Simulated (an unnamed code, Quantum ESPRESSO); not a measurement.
# Na3HSe (Pm-3m): third-order response

Wanted: vibrational spectra of Na3HSe (Pm-3m) from linear and non-linear response.

Program: Quantum ESPRESSO 8.0 development, patched. Level of theory: DFT LDA, scalar-relativistic, plane waves, PseudoDojo norm-conserving pseudopotentials. Results are calculated unless marked as measured.

Report form: the programs' logs are mostly left out.

## 1. The structure

It takes space group Pm-3m (No. 221, cubic). The conventional cell has a = 5.700 Å, b = 5.700 Å, c = 5.700 Å, α = 90.00°, β = 90.00°, γ = 90.00°. Nearest to H lie 12 Na at 4.03 Å. Nearest to Se lie 6 Na at 2.85 Å. Nearest to Na lie 2 Se at 2.85 Å. Farther neighbours and most contacts between anions are not listed.

Structure file:

```cif
data_structure
_symmetry_space_group_name_H-M 'P 1'
_symmetry_Int_Tables_number 1
_cell_length_a 5.7000
_cell_length_b 5.7000
_cell_length_c 5.7000
_cell_angle_alpha 90.000
_cell_angle_beta 90.000
_cell_angle_gamma 90.000
_cell_volume 185.19
loop_
_atom_site_label
_atom_site_type_symbol
_atom_site_fract_x
_atom_site_fract_y
_atom_site_fract_z
_atom_site_occupancy
H1 H 0.00000 0.00000 0.00000 1
Se2 Se 0.50000 0.50000 0.50000 1
Na3 Na 0.50000 0.50000 0.00000 1
Na4 Na 0.50000 0.00000 0.50000 1
Na5 Na 0.00000 0.50000 0.50000 1
```

## 2. A probe with smearing

Before anything dear is run, a loose run with smearing shows whether this is a metal and how far the cell is from rest.

Contents of probe.in:

```
 &control
    calculation='scf',
    prefix='x',
    outdir='./tmp',
    pseudo_dir='./pseudo',
    tprnfor=.true.,
    tstress=.true.,
    verbosity='high',
 /
 &system
    ibrav=1,
    celldm(1)=10.77143891,
    nat=5,
    ntyp=3,
    ecutwfc=88.0,
    occupations='smearing',
    smearing='gaussian',
    degauss=0.01,
 /
 &electrons
    conv_thr=1.0d-07,
    mixing_beta=0.7,
    electron_maxstep=100,
 /
ATOMIC_SPECIES
 H       1.0080  H.upf
 Se     78.9710  Se.upf
 Na     22.9898  Na.upf
ATOMIC_POSITIONS crystal
 H      0.000000000   0.000000000   0.000000000
 Se     0.500000000   0.500000000   0.500000000
 Na     0.500000000   0.500000000   0.000000000
 Na     0.500000000   0.000000000   0.500000000
 Na     0.000000000   0.500000000   0.500000000
K_POINTS automatic
 4 4 4 0 0 0
```

The run is started by

```console
$ OMP_NUM_THREADS=1 mpirun -n 4 pw.x -nk 4 -in probe.in > probe.out
```

Numbers from this step:

```
volume per atom   : 37.04 Å³
pressure          : -2.461 GPa
gap on the k-mesh : 1.341 eV
```

A gap of 1.3 eV opens on this mesh, so the crystal is taken as an insulator; the start stands at -2.5 GPa.

## 3. Relaxing the cell and atoms

The relaxation runs at a cutoff a fifth above that of the response, since stress converges more slowly with the basis than frequencies do. Forces and stress are brought to rest with tight thresholds.

Contents of relax.in:

```
 &control
    calculation='vc-relax',
    prefix='x',
    outdir='./tmp',
    pseudo_dir='./pseudo',
    tprnfor=.true.,
    tstress=.true.,
    forc_conv_thr=2.0d-05,
    etot_conv_thr=1.0d-07,
    nstep=40,
 /
 &system
    ibrav=1,
    celldm(1)=10.77143891,
    nat=5,
    ntyp=3,
    ecutwfc=106,
    occupations='fixed',
    nbnd=24,
 /
 &electrons
    conv_thr=1.0d-11,
    mixing_beta=0.7,
    electron_maxstep=100,
 /
 &ions
 /
 &cell
    press_conv_thr=0.2,
 /
ATOMIC_SPECIES
 H       1.0080  H.upf
 Se     78.9710  Se.upf
 Na     22.9898  Na.upf
ATOMIC_POSITIONS crystal
 H      0.000000000   0.000000000   0.000000000
 Se     0.500000000   0.500000000   0.500000000
 Na     0.500000000   0.500000000   0.000000000
 Na     0.500000000   0.000000000   0.500000000
 Na     0.000000000   0.500000000   0.500000000
K_POINTS automatic
 4 4 4 0 0 0
```

The run is started by

```console
$ OMP_NUM_THREADS=1 mpirun -n 4 pw.x -nk 4 -in relax.in > relax.out
```

Relaxation path:

| step | energy less that of the first step (eV) | largest force (eV/Å) | pressure (GPa) | volume (Å³) |
| --- | --- | --- | --- | --- |
| 1 | 0.0000 | 0.0000 | -2.45 | 185.19 |
| 2 | -0.0346 | 0.0000 | -2.37 | 182.89 |
| 3 | -0.0837 | 0.0000 | -2.23 | 179.47 |
| 4 | -0.1505 | 0.0000 | -2.00 | 174.42 |
| 5 | -0.2333 | 0.0000 | -1.57 | 167.03 |
| 6 | -0.3121 | 0.0000 | -0.73 | 156.34 |
| 7 | -0.3277 | 0.0000 | 0.17 | 148.10 |
| 8 | -0.3284 | 0.0000 | -0.01 | 149.55 |
| 9 | -0.3284 | 0.0000 | 0.00 | 149.45 |
| 10 | -0.3284 | 0.0000 | 0.00 | 149.45 |
| 11 | -0.3277 | 0.0000 | 0.00 | 149.45 |

| conventional cell, symmetrised | before | after | change |
| --- | --- | --- | --- |
| a (Å) | 5.700 | 5.307 | -6.9 % |
| b (Å) | 5.700 | 5.307 | -6.9 % |
| c (Å) | 5.700 | 5.307 | -6.9 % |
| volume (Å³/atom) | 37.04 | 29.89 | -19.3 % |

Final coordinates:

```
H Se Na
1.0
     5.30684    0.00000    0.00000
     0.00000    5.30684    0.00000
     0.00000    0.00000    5.30684
H Se Na
1 1 3
Cartesian
  0.0000 0.0000 0.0000
  2.6534 2.6534 2.6534
  2.6534 2.6534 0.0000
  2.6534 0.0000 2.6534
  0.0000 2.6534 2.6534
```

The last row of the table of steps is pw.x's closing run on a basis chosen anew for the final cell, so its energy can jump.

This step gave:

```yaml
volume_per_atom: 29.89 Å³
pressure: 0.002 GPa
gap_on_the_k_mesh: 1.730 eV
```

The volume changes by -19.3 % from the cell with which this run began.

## 4. Ground state

Perturbation theory inherits every error of the wavefunctions, so the threshold is set near the limit of the arithmetic. With a gap, occupations are fixed, which also allows the response to an electric field.

Contents of scf.in:

```
 &control
    calculation='scf',
    prefix='x',
    outdir='./tmp',
    pseudo_dir='./pseudo',
    tprnfor=.true.,
    tstress=.true.,
 /
 &system
    ibrav=1,
    celldm(1)=10.02847389,
    nat=5,
    ntyp=3,
    ecutwfc=88.0,
    occupations='fixed',
    nbnd=24,
 /
 &electrons
    conv_thr=1.0d-12,
    mixing_beta=0.7,
    electron_maxstep=100,
 /
ATOMIC_SPECIES
 H       1.0080  H.upf
 Se     78.9710  Se.upf
 Na     22.9898  Na.upf
ATOMIC_POSITIONS crystal
 H      0.000000000   0.000000000   0.000000000
 Se     0.500000000   0.500000000   0.500000000
 Na     0.500000000   0.500000000   0.000000000
 Na     0.500000000   0.000000000   0.500000000
 Na     0.000000000   0.500000000   0.500000000
K_POINTS automatic
 4 4 4 0 0 0
```

The run is started by

```console
$ OMP_NUM_THREADS=1 mpirun -n 4 pw.x -nk 4 -in scf.in > scf.out
```

Numbers from this step:

* pressure: 0.003000 GPa

The cell stands at 0.0030 GPa, close enough for phonons.

## 5. Linear response at Γ

At q = 0 one unit cell holds all displacements; symmetry groups them into irreducible representations that are solved one by one. The response to a field gives ε∞ and the Born charges, which polar modes need. Third-order response adds the Raman tensors.

Contents of ph.in:

```
phonons
 &inputph
    prefix='x',
    outdir='./tmp',
    fildyn='g.dyn',
    tr2_ph=1.0d-18,
    epsil=.true.,
    lraman=.true.,
    elop=.true.,
 /
0.000000000000 0.000000000000 0.000000000000
```

The run is started by

```console
$ OMP_NUM_THREADS=1 mpirun -n 4 ph.x -nk 4 -in ph.in > ph.out
```

This step gave:

| Property | Result |
| --- | --- |
| miss of the charge sum rule | 0.01727 e |
| largest acoustic frequency at the zone centre before the sum rule | 16.77 cm⁻¹ |
| highest optical zone-centre mode (no LO-TO term) | 306.8 cm⁻¹ |
| lowest optical zone-centre mode | -298.1 cm⁻¹ |
| mean high-frequency dielectric constant | 3.730 |
| largest Born charge in size (third of the trace) | 1.675 e |

Born charge (rows field, columns displacement), before the sum rule (e), principal values of the symmetric part by kind of site:

| atom | atoms with these values | low | middle | high | mean |
| --- | --- | --- | --- | --- | --- |
| H1 | 1 | -1.36 | -1.36 | -1.36 | -1.36 |
| Se2 | 1 | -1.68 | -1.68 | -1.68 | -1.68 |
| Na3 | 3 | 0.93 | 0.93 | 1.14 | 1.00 |

In full for Se2:

```
-1.68  0.00  0.00
 0.00 -1.68  0.00
 0.00  0.00 -1.68
```

High-frequency dielectric tensor:

```
3.73 0.00 0.00
0.00 3.73 0.00
0.00 0.00 3.73
```

The acoustic modes at Γ come out as far as 16.8 cm⁻¹ from zero, where they should vanish, a sizeable error of basis and grid; the Born charges miss their sum rule by 0.017 e, which is good. The lowest optical mode is imaginary, 298i cm⁻¹, an instability at this level and on this k mesh.

## 6. Zone-centre analysis

A rigid shift of the crystal must cost nothing, but grids and finite bases break this; the acoustic sum rule is imposed before the matrix is diagonalised again. With Born charges the intensities follow; a static dielectric tensor has no meaning with imaginary modes.

Contents of dynmat.in:

```
 &input
    fildyn='g.dyn',
    asr='simple',
    fileig='dynmat.eig',
    lperm=.true.,
 /
```

The run is started by

```console
$ dynmat.x -in dynmat.in > dynmat.out
```

This step gave:

* highest optical zone-centre mode (no LO-TO term): 306.0 cm⁻¹

Unit eigenvectors of the mass-weighted matrix after the sum rule; no LO-TO term. The modes at Γ (shares of kinetic energy by element, %) (negative means imaginary):

| mode | frequency (cm⁻¹) | H % | Se % | Na % |
| --- | --- | --- | --- | --- |
| 1 | -298.1 | 84 | 2 | 14 |
| 2 | -298.1 | 84 | 2 | 14 |
| 3 | -298.1 | 84 | 2 | 14 |
| 4 | -53.6 | 0 | 0 | 100 |
| 5 | -53.6 | 0 | 0 | 100 |
| 6 | -53.6 | 0 | 0 | 100 |
| 7 | 0.0 | 1 | 53 | 46 |
| 8 | 0.0 | 1 | 53 | 46 |
| 9 | 0.0 | 1 | 53 | 46 |
| 10 | 136.7 | 15 | 27 | 58 |
| 11 | 136.7 | 15 | 27 | 58 |
| 12 | 136.7 | 15 | 27 | 58 |
| 13 | 306.0 | 0 | 18 | 81 |
| 14 | 306.0 | 0 | 18 | 81 |
| 15 | 306.0 | 0 | 18 | 81 |

Displacements in mode 2 (-298.1 cm⁻¹), the largest set to 1:
```
H1   0.00  0.00  1.00
Se2  0.00  0.00  0.02
Na3  0.00  0.00  0.02
Na4  0.00  0.00 -0.06
Na5  0.00  0.00 -0.06
```

Displacements in mode 6 (-53.6 cm⁻¹), the largest set to 1:
```
H1   0.00  0.00  0.00
Se2  0.00  0.00  0.00
Na3  0.00  0.09  0.00
Na4  0.00  0.00  1.00
Na5  0.00 -0.09 -1.00
```

Degenerate modes summed, no LO-TO term; imaginary modes left out. Lines of the infrared spectrum (strongest = 100):

| position (cm⁻¹) | lines merged | IR intensity, relative |
| --- | --- | --- |
| 137 | 3 | 64 |
| 306 | 3 | 100 |

The rule also moves an optical mode by 5.7 cm⁻¹.

## 7. Sum rules set otherwise: a sum rule for molecules or wires on a crystal

This rule also removes rotations, which suits wires and not a crystal; it is tried to see the harm.

Contents of dynmat.in:

```
 &input
    fildyn='g.dyn',
    asr='one-dim',
    fileig='dynmat.eig',
    lperm=.true.,
 /
```

The run is started by

```console
$ dynmat.x -in dynmat.in > dynmat.out
```

The program raised no error, yet the settings are not those of a careful run.

The fault: a sum rule for molecules or wires on a crystal; 1 optical mode is projected out to zero frequency, as if it were a rotation.

For a crystal the rule has to be 'simple' or 'crystal'.

Zone-centre frequencies as printed; negative means imaginary. Modes:

| mode | frequency (cm⁻¹) |
| --- | --- |
| 1 | -302.1 |
| 2 | -295.4 |
| 3 | -295.4 |
| 4 | -47.85 |
| 5 | -47.85 |
| 6 | 0 |
| 7 | 0 |
| 8 | 0 |
| 9 | 0 |
| 10 | 69.22 |
| 11 | 137.8 |
| 12 | 137.8 |
| 13 | 303.7 |
| 14 | 306.7 |
| 15 | 306.7 |

## 8. Sum rules set otherwise (asr no)

Without the rule the raw error of the acoustic modes shows.

Contents of dynmat.in:

```
 &input
    fildyn='g.dyn',
    asr='no',
    fileig='dynmat.eig',
    lperm=.true.,
 /
```

The run is started by

```console
$ dynmat.x -in dynmat.in > dynmat.out
```

Numbers from this step:

```yaml
highest_optical_zone_centre_mode_no_lo_to_term: 306.8 cm⁻¹
```

Zone-centre frequencies as printed; negative means imaginary. Modes:

| mode | frequency (cm⁻¹) |
| --- | --- |
| 1 | -298.1 |
| 2 | -298.1 |
| 3 | -298.1 |
| 4 | -47.85 |
| 5 | -47.85 |
| 6 | -47.85 |
| 7 | 16.77 |
| 8 | 16.77 |
| 9 | 16.77 |
| 10 | 137.9 |
| 11 | 137.9 |
| 12 | 137.9 |
| 13 | 306.8 |
| 14 | 306.8 |
| 15 | 306.8 |

Against the first rule no mode moves by more than 16.8 cm⁻¹.

## 9. The LO-TO splitting (1 0 0)

A longitudinal polar mode sets up a macroscopic field that stiffens it; the term hangs on the direction from which q goes to zero.

Contents of dynmat.in:

```
 &input
    fildyn='g.dyn',
    asr='simple',
    fileig='dynmat.eig',
    q(1)=1.0,
    q(2)=0.0,
    q(3)=0.0,
 /
```

The run is started by

```console
$ dynmat.x -in dynmat.in > dynmat.out
```

Numbers from this step:

* highest mode moved by the LO-TO term: 366.1 cm⁻¹

Zone-centre frequencies as printed; negative means imaginary. Modes:

| mode | frequency (cm⁻¹) |
| --- | --- |
| 1 | -298.1 |
| 2 | -298.1 |
| 3 | -53.59 |
| 4 | -53.59 |
| 5 | -53.59 |
| 6 | 0 |
| 7 | 0 |
| 8 | 0 |
| 9 | 87.83 |
| 10 | 136.7 |
| 11 | 136.7 |
| 12 | 238.3 |
| 13 | 306 |
| 14 | 306 |
| 15 | 366.1 |

The field moves 3 modes; the highest of them now lies at 366 cm⁻¹, where the highest that moved away lay at 306.

## 10. A second program

A second program on the same cell, potentials, cutoff and meshes tests the implementation of the phonon response, not its convergence. Its field response is summed in its own way. Its k mesh is centred on Γ.

This step: DFT LDA, scalar-relativistic, plane waves, PseudoDojo norm-conserving pseudopotentials (unnamed code).

Contents of input.yaml:

```yaml
crystal:
  lattice:
    - [5.3068398436, 0.0, 0.0]
    - [0.0, 5.3068398436, 0.0]
    - [0.0, 0.0, 5.3068398436]
  atoms:
    - { symbol: H, position: [0.0, 0.0, 0.0] }
    - { symbol: Se, position: [0.5, 0.5, 0.5] }
    - { symbol: Na, position: [0.5, 0.5, 0.0] }
    - { symbol: Na, position: [0.5, 0.0, 0.5] }
    - { symbol: Na, position: [0.0, 0.5, 0.5] }
kpoints:
  mp_grid: { grid: [4, 4, 4] }
hamiltonian:
  xc: lda
  pseudopotentials: { kind: nc, accuracy: standard }
scf:
  occupations: { method: fixed }
output:
  eigenvalues: true
basis:
  ecutwfc: 1197.301
phonons:
  method: dfpt
  dielectric: true
  rigid_motions: translations
  raman: true
```

The run is started by

```console
$ dft run input.yaml --threads 4 --pin off --max-ram 16384MiB --backend cpu --events-out ev --progress --plain --runs-dir out
```

Wall time 4.9 min (4 threads); peak memory 3.3 GiB.

Numbers from this step:

```yaml
sum_rule_residual_before_enforcement: 3.71e-4 eV/Å²
miss_of_the_charge_sum_rule: 0.002254 e
estimated_error_of_the_dielectric_tensor: 0.008988
estimated_error_of_the_born_charges: 0.01797 e
highest_optical_zone_centre_mode_no_lo_to_term: 306.0 cm⁻¹
lowest_optical_zone_centre_mode: -298.2 cm⁻¹
mean_high_frequency_dielectric_constant: 3.668
largest_born_charge_in_size_third_of_the_trace: 1.674 e
highest_mode_moved_by_the_lo_to_term: 366.6 cm⁻¹
```

Transverse modes; imaginary modes left out. Lines of the infrared spectrum (strongest = 100):

| position (cm⁻¹) | label | IR intensity ((D/Å)²/amu), degenerate modes summed, relative |
| --- | --- | --- |
| 137 | T1u | 62 |
| 306 | T1u | 100 |

The log warns that the force constants on this k mesh are to be taken as unconverged.

## 11. The two compared: QE PseudoDojo and the unnamed code, PseudoDojo

Worked out from the results:

- root-mean-square difference: 0.09 cm⁻¹
- largest difference: 0.14 cm⁻¹

The 12 of 12 modes that differ most. Frequencies side by side:

| q (reciprocal lattice) | mode | QE PseudoDojo (cm⁻¹) | unnamed code, PseudoDojo (cm⁻¹) |
| --- | --- | --- | --- |
| 0 0 0 | 1 | -298.1 | -298.2 |
| 0 0 0 | 2 | -298.1 | -298.2 |
| 0 0 0 | 3 | -298.1 | -298.2 |
| 0 0 0 | 4 | -53.59 | -53.63 |
| 0 0 0 | 5 | -53.59 | -53.63 |
| 0 0 0 | 6 | -53.59 | -53.63 |
| 0 0 0 | 10 | 136.7 | 136.6 |
| 0 0 0 | 11 | 136.7 | 136.6 |
| 0 0 0 | 12 | 136.7 | 136.6 |
| 0 0 0 | 13 | 306 | 306 |
| 0 0 0 | 14 | 306 | 306 |
| 0 0 0 | 15 | 306 | 306 |

The two runs side by side. Further quantities:

| quantity | QE PseudoDojo | unnamed code, PseudoDojo |
| --- | --- | --- |
| mean ε∞ | 3.73 | 3.668 |
| largest Born charge in size (e; the first before, the second after the charge sum rule) | 1.675 | 1.674 |
| summed IR intensity ((D/Å)²/amu) | 137.3 | 135.2 |

At the zone centre the largest difference (acoustic modes at Γ apart) is 0.05 % of the highest mode.

## 12. Results

| Quantity | Value |
| --- | --- |
| space group after relaxation | Pm-3m |
| volume per atom | 29.9 Å³ |
| gap on the k-mesh | 1.73 eV |
| highest optical zone-centre mode (no LO-TO term) | 306.0 cm⁻¹ |
| lowest optical zone-centre mode | -298.1 cm⁻¹ |
| highest mode moved by the LO-TO term | 366.1 cm⁻¹ |
| mean high-frequency dielectric constant | 3.73 |
| largest Born charge in size (third of the trace) | 1.68 e |
| imaginary optical modes at the zone centre (no q mesh in this session) | yes |
| largest difference from the unnamed code, PseudoDojo | 0.14 cm⁻¹ |

No mode is Raman active in this structure; the strongest infrared line lies at 306 cm⁻¹. At the LDA level the optical modes of Na3HSe (Pm-3m) at the zone centre (no LO-TO term) run from 298i to 306 cm⁻¹, so the structure is a saddle point, with 6 modes beyond 10i cm⁻¹ there. Along the directions run, the highest mode that the macroscopic field moves lies at 366 cm⁻¹. Of the 12 optical modes, 9 are infrared active alone and 3 are silent. QE PseudoDojo and the unnamed code, PseudoDojo agree to 0.14 cm⁻¹ (0.05 % of the highest mode compared) on all solved modes but the acoustic ones at Γ, without the LO-TO term. These are harmonic frequencies at zero temperature: anharmonic shifts and linewidths and thermal expansion are left out. The unnamed code's log warns that force constants on this k mesh are to be taken as unconverged, an error that the frequencies of both programs share. The build is a development version in which the Raman tensors of release 7.5 are mended; dynmat.x leaves out the electro-optic term of LO lines. The structure is a hypothetical one, built on a prototype.

[Host names and launcher messages were left out of these logs when they were recorded.]

[Logs are printed without paths, hosts, clocks, repeated set-up lines and the standing remarks that a program may print on its own settings, such as how far it seeks lower states.]

[Hosts, paths, dates, database ids (printed as entryN), source tags and the programs' standing remarks are cut or masked in the printed files.]
